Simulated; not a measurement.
# 1T-GeS2 bilayer (AB) in a perpendicular field, part 2 of 3

Aim: how the 1T-GeS2 bilayer (AB) screens a field along its normal, and what the field does to its bands. A positive field points along +c.

Plane-wave DFT, PBE-D3(BJ), built-in PAW (the session's first sound run).

So far. Step 2 (Relaxing the slab): The lattice constant a goes from 3.450 to 3.413 Å.

## Step 3: Single point, field 0

A sawtooth potential applies the field, turning back in the middle of the vacuum. With the dipole correction the typed value is the field outside the slab. The induced dipole is small, so the SCF threshold is tight.

The cell differs from the one that the last finished run ended in (c 44.178 → 26.712 Å).

The input, input.yaml:

```yaml
crystal:
  lattice:
    - [3.4134233906, 0.0, 0.0]
    - [-1.7067116953, 2.9561113701, 0.0]
    - [0.0, 0.0, 26.712337466]
  atoms:
    - { symbol: S, position: [0.6666666667, 0.3333333333, 0.3369229672] }
    - { symbol: Ge, position: [0.0, 0.0, 0.3892295609] }
    - { symbol: S, position: [0.3333333333, 0.6666666667, 0.4414623766] }
    - { symbol: S, position: [0.0, 0.0, 0.5585376234] }
    - { symbol: Ge, position: [0.3333333333, 0.6666666667, 0.6107704391] }
    - { symbol: S, position: [0.6666666667, 0.3333333333, 0.6630770328] }
kpoints:
  mp_grid: { grid: [18, 18, 1] }
  band_path:
    path: [[0, 0, 0], [0.5, 0, 0], [0.33333333, 0.33333333, 0], [0, 0, 0]]
    npoints: 16
hamiltonian:
  xc: pbe
  dispersion: d3bj
scf:
  occupations: { method: fermi_dirac, width: 0.05 }
  convergence: { dr2_threshold: 1.0e-10 }
efield:
  axis: 3
  dipole_correction: true
  ramp_position: 0.97
  ramp_width: 0.06
  amplitude: 0
output:
  dos: { projected: true, e_range: [-6, 5] }
  bader: true
  write_potential: true
  write_density: true
  volumetric_format: npy
  elf: true
```

Launch:

```sh
dft run input.yaml --threads 4 --pin off --max-ram 6144MiB --backend cpu --events-out ev --progress --plain --runs-dir out
```

Numbers of over 12 decimals in the logs are rounded to 6 here.

Output:

```text
[...]
Crystal: 6 atoms, lattice volume = 269.540 Å³
Basis set: ecut = 420 eV, 5261 PW (Γ)
Bands: 32, of which v1, the nominal top of the filled ones, is band 26 counted from 1 (25 counted from 0)
Symmetry: 6 space group operations
k-points: 37 of 324 (time reversal used)
[...]
SCF iter   1: F=—  HF=-12200.994708 eV  |F-HF|=—  |Δ(HF+E_count)|=         —  Δρ=1.47e-3  dr2=3.23e-2  ethr=1.77e-3  p=0.000 e·Å  D=1.23e-13 V/Å  ΔV_dip=-0.00 eV  dr2_dipole=1.68e-8  V_vac-E_F(+/−)=5.97/5.97 eV  ⟨swp⟩=9.8  Hψ=6339  notcnv=0
efield: sawtooth ramp at fractional position 0.9700 (set: `efield.ramp_position`, or a place that a band, a saddle search or an elastic batch's reference lends), width 0.0600; the density the first Hamiltonian is built on has a dipole p = 0.000 e·Å; the dipole correction subtracts the counter field D = 1.23e-13 V/Å, which shifts the + side's vacuum level by -0.00 eV against the − side's; the planar-averaged density in the ramp window peaks in size at 2.1e-5 e/Å³
[...]
SCF iter   2: F=—  HF=-12201.025788 eV  |F-HF|=—  |Δ(HF+E_count)|=   3.11e-2  Δρ=3.22e-3  dr2=2.87e-1  ethr=6.20e-5  p=-0.000 e·Å  D=-7.52e-5 V/Å  ΔV_dip=0.00 eV  dr2_dipole=3.50e-7  V_vac-E_F(+/−)=6.39/6.38 eV  ⟨swp⟩=4.0  Hψ=2960  notcnv=0  defer=46
[...]
SCF iter  14: F=-12200.995221 eV  HF=-12200.995221 eV  |F-HF|=9.82e-11  |Δ(HF+E_count)|=  3.27e-11  Δρ=7.85e-8  dr2=6.83e-11  ethr=1.00e-12  p=0.000 e·Å  D=3.01e-8 V/Å  ΔV_dip=-0.00 eV  dr2_dipole=9.81e-14  V_vac-E_F(+/−)=6.07/6.07 eV  ⟨swp⟩=6.6  Hψ=3364  notcnv=0
the search or the solves at the SCF's close seem to have found levels that the self-consistency loop had missed (the run counts 1). By its estimate they hold under 1e-12 electrons; where the run keeps them, the occupations were computed again with them
SCF 1 converged in 14 iterations: F = -12200.995221 eV  dr2 = 6.83e-11
[...]
NSCF: frozen V_eff on 49 k-points
efield: sawtooth ramp at fractional position 0.9700 (kept from the solve that this one continues, or follows in the run), width 0.0600; the density the first Hamiltonian is built on has a dipole p = 0.000 e·Å; the dipole correction subtracts the counter field D = 3.01e-8 V/Å, which shifts the + side's vacuum level by -0.00 eV against the − side's; the planar-averaged density in the ramp window peaks in size at 1.4e-5 e/Å³
WARN: The output density's exchange-correlation potential varies sharply where the density is thin. Do not read a vacuum level from v_tot or v_xc, or from such a field of the output density. On a cell that repeats whose density bears no net charge and no dipole along the vacuum's axis use v_es (v_loc + v_h of the components); under efield.dipole_correction with no amplitude use v_es + v_field, which holds any externa [...]
SCF converged after 14 iterations
Free energy (F): -12200.995221 eV
[...]
Internal energy: -12200.995015 eV  (E = F + TS)
E sigma→0 (E₀):  -12200.995118 eV
Entropy (-TS):   -0.000207 eV (-0.034 meV/atom)
Fermi energy:    -0.406119 eV
Dipole field:    D = -0.000000 V/Å  (p = -0.000000 e·Å, saw-weighted, corrected)
Work function:   Φ+ = 6.0746 eV   Φ− = 6.0746 eV
Levels:          The Fermi level and band energies are counted from a zero that moves with the ramp; work functions are not
[...]
--- Band table (eV; the first three rows and the last of 37) ---
  k-point 0: bands = [... 22 lower, -0.9418, -0.9418, -0.9045, -0.9045, 1.4766, 1.9799, 3.3347, 3.3859, ... 2 higher]
  k-point 1: bands = [... 22 lower, -1.0862, -1.0305, -0.8481, -0.8032, 1.7114, 2.1159, 3.5582, 3.6135, ... 2 higher]
  k-point 2: bands = [... 22 lower, -1.5436, -1.3254, -0.7701, -0.7121, 2.0386, 2.2213, 3.7696, 3.9587, ... 2 higher]
  k-point 36: bands = [... 22 lower, -1.8537, -1.7970, -1.7970, -1.6555, 1.4035, 1.4035, 4.8253, 5.3070, ... 2 higher]
--- Bader charges: 6 sites ---
  site symbol  charge [e]  shift [e]
     0      S     -0.6743     0.0003
     1     Ge      1.3487     0.0007
     2      S     -0.6745     0.0003
     3      S     -0.6744     0.0003
     4     Ge      1.3487     0.0007
     5      S     -0.6743     0.0003
  estimated error of the sums over rays = 5.7e-4 e
```

The job ended after 21 s (4 threads of Intel Xeon Platinum 8488C (Sapphire Rapids), shared host; peak memory 0.79 GiB).

This step gave:

```yaml
energy_at_zero_smearing: -12200.9951 eV
dipole_along_the_normal: -4.96e-7 e·Å
gap_along_the_path: 0.5205 eV
smallest_direct_gap_along_the_path: 0.9510 eV
ionisation_energy_upper_face: 6.371 eV
electron_affinity_upper_face: 5.850 eV
gap_the_smaller_of_path_and_mesh: 0.5205 eV
```

Running mean over a fixed 2.5 Å (it still follows the layers) of the planar mean; the ramp of the sawtooth is left out. Table of electron's electrostatic potential energy less the Fermi level by z:

```tsv
z (Å)	electron's electrostatic potential energy less the Fermi level (eV)
4	6.07
5	6.07
6	6.05
7	5.50
8	1.44
9	-3.46
10	-6.70
11	-6.56
12	-2.43
13	1.70
14	0.723
15	-3.93
16	-6.74
17	-6.42
18	-1.97
19	2.86
20	5.84
21	6.06
22	6.07
23	6.07
```

The density of states has structure finer than the step of the table below, so its rows give means over 0.2 eV, whole bins alone (the curve runs from -6 to 2.22 eV). Peaks (eV: height): -5.26: 5.08, -3.05: 5.97, -2.86: 6.59, -1.78: 5.32, -1.48: 12.8, -0.93: 12.8, -0.60: 11.5.

Density of states against energy, zero at the Fermi level of the run, which the smearing sets inside the gap; means over each step:

```tsv
energy (eV)	density of states (states/eV a cell)
-5.8	0.238
-5.6	1.74
-5.4	2.78
-5.2	3.96
-5.0	2.51
-4.8	1.67
-4.6	2.13
-4.4	2.17
-4.2	2.59
-4.0	2.80
-3.8	2.92
-3.6	3.21
-3.4	3.83
-3.2	5.01
-3.0	4.71
-2.8	4.02
-2.6	2.42
-2.4	1.97
-2.2	1.92
-2.0	3.13
-1.8	3.36
-1.6	6.31
-1.4	5.74
-1.2	5.34
-1.0	8.33
-0.8	5.91
-0.6	5.92
-0.4	2.52
-0.2	0.0169
0.0	0
0.2	0.0714
0.4	0.473
0.6	0.731
0.8	1.13
1.0	1.22
1.2	1.39
1.4	1.69
1.6	2.29
1.8	3.13
2.0	2.76
```

Projected DOS per atom over height of the atomic layer and energy from the Fermi level. Layers: S Ge S S Ge S from below.

Ten even steps from '0' (0.00 states/eV) to '9' (1.85 states/eV), each cell a mean:
```
222222
222222
111111
010010
000000
000000
000000
707707
909909
707707
505505
202202
212212
424424
435534
323323
222222
212212
111111
222222
222222
000000
```
Columns: height of the atomic layer (Å) from 9 to 17.7 (not evenly spaced); rows upwards: energy from the Fermi level (eV) from -5.96 to 2.14.

The electronic bands at the labelled points (eV, zero at the Fermi level of the run, which the smearing sets inside the gap):

```tsv
point	band 23	band 24	band 25	band 26	band 27	band 28	band 29	band 30
Γ	-0.54	-0.54	-0.50	-0.50	1.88	2.39	3.74	3.79
halfway	-1.59	-0.90	-0.50	-0.41	1.68	1.82	4.67	4.95
M	-1.52	-0.96	-0.84	-0.73	0.22	0.57	4.35	4.52
halfway	-1.55	-1.52	-1.24	-0.95	1.28	1.64	5.23	5.43
K	-1.45	-1.39	-1.39	-1.25	1.81	1.81	5.23	5.71
halfway	-1.62	-1.41	-1.13	-0.58	2.16	2.34	4.81	5.11
Γ	-0.54	-0.54	-0.50	-0.50	1.88	2.39	3.74	3.79
```

ELF in the ca plane at fractional y = 0.000, with atoms of Ge and S within 0.2 Å of it. It is the smooth field of the valence electrons, not physical close to the nuclei.

Ten even steps from '0' (0.00) to '9' (0.93), each cell a mean:
```
00000000000000000000123100231000189942774100
00000000000000000012343323343210059988873112
00000000000000001356665333566641015788753345
00000000000000013678876323578874001223333468
00000000000000014678876312578874000011223468
00000000000000012567776323577763003455543357
00000000000000000134554333455420037888863223
00000000000000000001233211332100179976874100
00000000000000000000122000221000289820674100
```
Columns run along c (16.0 Å, from fractional 0.06 to 0.66 of the cell), rows up along a (3.4 Å). Atoms in or near the plane, at fractional coordinates: Ge at (0.39, 0.00), S at (0.56, 0.00).

Valence density in the ca plane at fractional y = 0.000, with atoms of Ge and S within 0.2 Å of it. It is the smooth field of the valence electrons, not physical close to the nuclei.

Ten steps, logarithmic in the rise over the least value, from '0' (0 e/Å³) to '9' (39 e/Å³), each cell a mean:
```
00000000000000000000012686210000001222221000
00000000000000000000011232110000001222211000
00000000000000000000111111111000000111111111
00000000000000000001111000111100000000011111
00000000000000000001111000111100000000011111
00000000000000000001111111111100000001111111
00000000000000000000011111110000000122211000
00000000000000000000011464210000001222211000
00000000000000000000012798310000002211221000
```
Columns run along c (16.0 Å, from fractional 0.06 to 0.66 of the cell), rows up along a (3.4 Å). Atoms in or near the plane, at fractional coordinates: Ge at (0.39, 0.00), S at (0.56, 0.00).

Electrostatic potential energy in the ca plane at fractional y = 0.000, with atoms of Ge and S within 0.2 Å of it. With pseudopotentials it is smooth inside the atoms' cores, unlike the true potential.

Ten even steps from '0' (-36 eV) to '9' (6 eV), each cell a mean:
```
99999999999999999999973000278999996100068999
99999999999999999999986212589999998521578899
99999999999999999999888767888999999877888888
99999999999999999998788888887899999999876777
99999999999999999998778888877899999999876677
99999999999999999998888888888899999988877788
99999999999999999999887545788999999755788888
99999999999999999999984100479999997300278999
99999999999999999999972000278999996011058999
```
Columns run along c (16.0 Å, from fractional 0.06 to 0.66 of the cell; values clipped at the 3rd and 97th percentile), rows up along a (3.4 Å). Atoms in or near the plane, at fractional coordinates: Ge at (0.39, 0.00), S at (0.56, 0.00).

The gap is 0.52 eV, with the valence edge 6.37 eV and the conduction edge 5.85 eV under the upper vacuum level.

## Step 4: Atoms held, field 0.1 V/Å

Changes to input.yaml since step 3:

```diff
@@ -28,6 +28,4 @@
   ramp_width: 0.06
-  amplitude: 0
+  amplitude: 0.1
 output:
-  dos: { projected: true, e_range: [-6, 5] }
-  bader: true
   write_potential: true
@@ -35,2 +33 @@
   volumetric_format: npy
-  elf: true
```

Output:

```text
[...]
Crystal: 6 atoms, lattice volume = 269.540 Å³
Basis set: ecut = 420 eV, 5261 PW (Γ)
Bands: 32, of which v1, the nominal top of the filled ones, is band 26 counted from 1 (25 counted from 0)
Symmetry: 6 space group operations
k-points: 37 of 324 (time reversal used)
[...]
k-point 0: bands = [... 22 lower, -0.9804, -0.9804, -0.8661, -0.8661, 1.4701, 1.9855, 3.3003, 3.4197, ... 2 higher]
  k-point 1: bands = [... 22 lower, -1.1182, -0.9986, -0.8846, -0.7672, 1.7035, 2.1229, 3.5247, 3.6462, ... 2 higher]
  k-point 2: bands = [... 22 lower, -1.5253, -1.3208, -0.8029, -0.6799, 2.0230, 2.2361, 3.7524, 3.9738, ... 2 higher]
  k-point 36: bands = [... 22 lower, -1.8709, -1.8457, -1.7491, -1.6390, 1.3496, 1.4567, 4.8225, 5.2497, ... 2 higher]
[key lines of the parts left out:]
SCF converged after 18 iterations
Free energy (F): -12200.997893 eV
Fermi energy:    -0.399526 eV
Dipole field:    D = 0.035883 V/Å  (p = 0.053450 e·Å, saw-weighted, corrected)
```

It took 13 s on 4 threads; peak memory 0.77 GiB; 50 s of CPU time.

The dipole is 0.0535 e·Å, and the gap 0.481 eV.

## Step 5: Single point, field -0.1 V/Å

Changes to input.yaml since step 4:

```diff
@@ -28,3 +28,3 @@
   ramp_width: 0.06
-  amplitude: 0.1
+  amplitude: -0.1
 output:
```

Output:

```text
[...]
Crystal: 6 atoms, lattice volume = 269.540 Å³
Basis set: ecut = 420 eV, 5261 PW (Γ)
Bands: 32, of which v1, the nominal top of the filled ones, is band 26 counted from 1 (25 counted from 0)
Symmetry: 6 space group operations
k-points: 37 of 324 (time reversal used)
[...]
k-point 0: bands = [... 22 lower, -0.9804, -0.9804, -0.8661, -0.8661, 1.4701, 1.9855, 3.3003, 3.4197, ... 2 higher]
  k-point 1: bands = [... 22 lower, -1.1182, -0.9986, -0.8846, -0.7672, 1.7035, 2.1229, 3.5247, 3.6462, ... 2 higher]
  k-point 2: bands = [... 22 lower, -1.5253, -1.3208, -0.8029, -0.6799, 2.0230, 2.2361, 3.7524, 3.9738, ... 2 higher]
  k-point 36: bands = [... 22 lower, -1.8709, -1.8457, -1.7491, -1.6390, 1.3496, 1.4567, 4.8225, 5.2497, ... 2 higher]
[key lines of the parts left out:]
SCF converged after 18 iterations
Free energy (F): -12200.997893 eV
Fermi energy:    -0.399525 eV
Dipole field:    D = -0.035883 V/Å  (p = -0.053451 e·Å, saw-weighted, corrected)
```

Wall time 13 s (4 threads); peak memory 0.77 GiB; 51 s of CPU time.

The dipole is -0.0535 e·Å, and the gap 0.481 eV.

## Step 6: Single point, field 0.5 V/Å

Changes to input.yaml since step 5:

```diff
@@ -28,3 +28,3 @@
   ramp_width: 0.06
-  amplitude: -0.1
+  amplitude: 0.5
 output:
```

Output:

```text
[...]
Crystal: 6 atoms, lattice volume = 269.540 Å³
Basis set: ecut = 420 eV, 5261 PW (Γ)
Bands: 32, of which v1, the nominal top of the filled ones, is band 26 counted from 1 (25 counted from 0)
Symmetry: 6 space group operations
k-points: 37 of 324 (time reversal used)
[...]
k-point 0: bands = [... 22 lower, -1.0559, -1.0559, -0.6986, -0.6986, 1.3686, 2.0645, 3.1208, 3.5114, ... 2 higher]
  k-point 1: bands = [... 22 lower, -1.2556, -1.0630, -0.8376, -0.6024, 1.5880, 2.2155, 3.3427, 3.5449, ... 2 higher]
  k-point 2: bands = [... 22 lower, -1.4093, -1.2504, -0.9811, -0.5178, 1.8670, 2.3709, 3.5111, 3.7826, ... 2 higher]
  k-point 36: bands = [... 22 lower, -2.0423, -2.0117, -1.6005, -1.4841, 1.1652, 1.6240, 4.7733, 5.0428, ... 2 higher]
[key lines of the parts left out:]
SCF converged after 17 iterations
Free energy (F): -12201.062605 eV
Fermi energy:    -0.377350 eV
Dipole field:    D = 0.182677 V/Å  (p = 0.272110 e·Å, saw-weighted, corrected)
```

The job ended after 13 s (4 threads; peak memory 0.77 GiB).

The dipole is 0.272 e·Å, and the gap 0.203 eV.

## Step 7: Single point, field -0.3 V/Å

Changes to input.yaml since step 6:

```diff
@@ -28,4 +28,6 @@
   ramp_width: 0.06
-  amplitude: 0.5
+  amplitude: -0.3
 output:
+  dos: { projected: true, e_range: [-6, 5] }
+  bader: true
   write_potential: true
@@ -33 +35,2 @@
   volumetric_format: npy
+  elf: true
```

Output:

```text
[...]
Crystal: 6 atoms, lattice volume = 269.540 Å³
Basis set: ecut = 420 eV, 5261 PW (Γ)
Bands: 32, of which v1, the nominal top of the filled ones, is band 26 counted from 1 (25 counted from 0)
Symmetry: 6 space group operations
k-points: 37 of 324 (time reversal used)
[...]
k-point 36: bands = [... 22 lower, -1.9572, -1.9384, -1.6620, -1.5580, 1.2469, 1.5538, 4.8027, 5.1373, ... 2 higher]
--- Bader charges: 6 sites ---
  site symbol  charge [e]  shift [e]
     0      S     -0.6586     0.0003
     1     Ge      1.3486     0.0007
     2      S     -0.6838     0.0003
     3      S     -0.6648     0.0003
     4     Ge      1.3482     0.0007
     5      S     -0.6896     0.0003
  estimated error of the sums over rays = 5.9e-4 e
[key lines of the parts left out:]
SCF converged after 14 iterations
Free energy (F): -12201.019331 eV
Fermi energy:    -0.382085 eV
Dipole field:    D = -0.108261 V/Å  (p = -0.161262 e·Å, saw-weighted, corrected)
```

The job ended after 22 s (4 threads; peak memory 0.78 GiB).

The dipole is -0.161 e·Å, and the gap 0.334 eV.

## Step 8: Response, atoms held

This step: plane-wave DFT, PBE-D3(BJ), built-in PAW; response to a field along the normal, atoms held.

The dipoles give the slope, and the difference of two potentials shows where the field is screened.

Numbers from this step:

```
equivalent conductor thickness p/(ε₀AE) : 9.585 Å
distance between the outer atoms        : 8.712 Å
```

Dipole of the cell against applied field:

```tsv
applied field (V/Å)	dipole of the cell (e·Å)
-0.300	-0.161
-0.100	-0.0535
0.000	-5.0e-7
0.100	0.0535
0.500	0.272
```

Local field over the applied field, running mean. From the potentials at -0.1 and 0.1 V/Å; running mean over 2.5 Å. The local field over applied field by z:

```tsv
z (Å)	local field over applied field
4.5	0.999
5.0	0.997
5.5	0.991
6.0	0.973
6.5	0.927
7.0	0.828
7.5	0.675
8.0	0.497
8.5	0.316
9.0	0.176
9.5	0.0970
10.0	0.0586
10.5	0.0469
11.0	0.0677
11.5	0.108
12.0	0.179
12.5	0.273
13.0	0.340
13.5	0.352
14.0	0.308
14.5	0.218
15.0	0.134
15.5	0.0823
16.0	0.0527
16.5	0.0493
17.0	0.0778
17.5	0.135
18.0	0.250
18.5	0.419
19.0	0.602
19.5	0.768
20.0	0.893
20.5	0.959
21.0	0.986
21.5	0.995
22.0	0.999
22.5	1.000
```

The induced electron density oscillates, so the rows of the table below give means over windows of 2.82 Å about each position, cut where the curve ends. Its maxima inside the range that stand out by 2 % of the span (Å: e/Å³ per V/Å): 8.0: 0.00361, 10.8: 0.00128, 14.1: 0.00251, 16.8: 0.00130. Its minima: 9.9: -0.00130, 12.6: -0.00251, 15.9: -0.00128, 18.7: -0.00361.

Electrons, planar mean, per unit field. Table of induced electron density by z; means over each step:

```tsv
z (Å)	induced electron density (e/Å³ per V/Å)
5.42	1.1e-4
8.24	0.00184
11.06	-4.9e-4
13.88	4.8e-4
16.70	-3.4e-4
19.52	-0.00160
22.34	-1.7e-5
```

The smaller of the gaps on the path and on the k-mesh, counted as 0 under 0.03 eV. Gap against applied field:

```tsv
applied field (V/Å)	gap (eV)
-0.300	0.334
-0.100	0.481
0.000	0.520
0.100	0.481
0.500	0.203
```

By hand: between -0.1 and 0.1 V/Å the dipole changes by 0.1069 e·Å, a slope of 0.5345 e·Å²/V. A perfect conductor of thickness t has p = ε₀AEt, so t = 180.95 × 0.5345 / 10.090 = 9.59 Å (e/ε₀ = 180.95 V·Å, A in Å²).

The induced dipole is that of a conductor 9.59 Å thick.

(Continued in part 3 of 3.)

[Logs are printed without paths, hosts, clocks, repeated set-up lines and the standing remarks that a program may print on its own settings, such as how far it seeks lower states.]

[Hosts, paths, dates, database ids (printed as entryN), source tags and the programs' standing remarks are cut or masked in the printed files.]

[Maps of the electrostatic potential energy from the program leave out the sawtooth potential of an applied field or a dipole correction, so their vacuum need not be flat; planar profiles and work functions include it.]

[The density of states shown here was stored with 400 of the rows of the run's finer table, so its peaks can read low, often by over a quarter, or be missed, and its means over a window can be off by a tenth or more.]
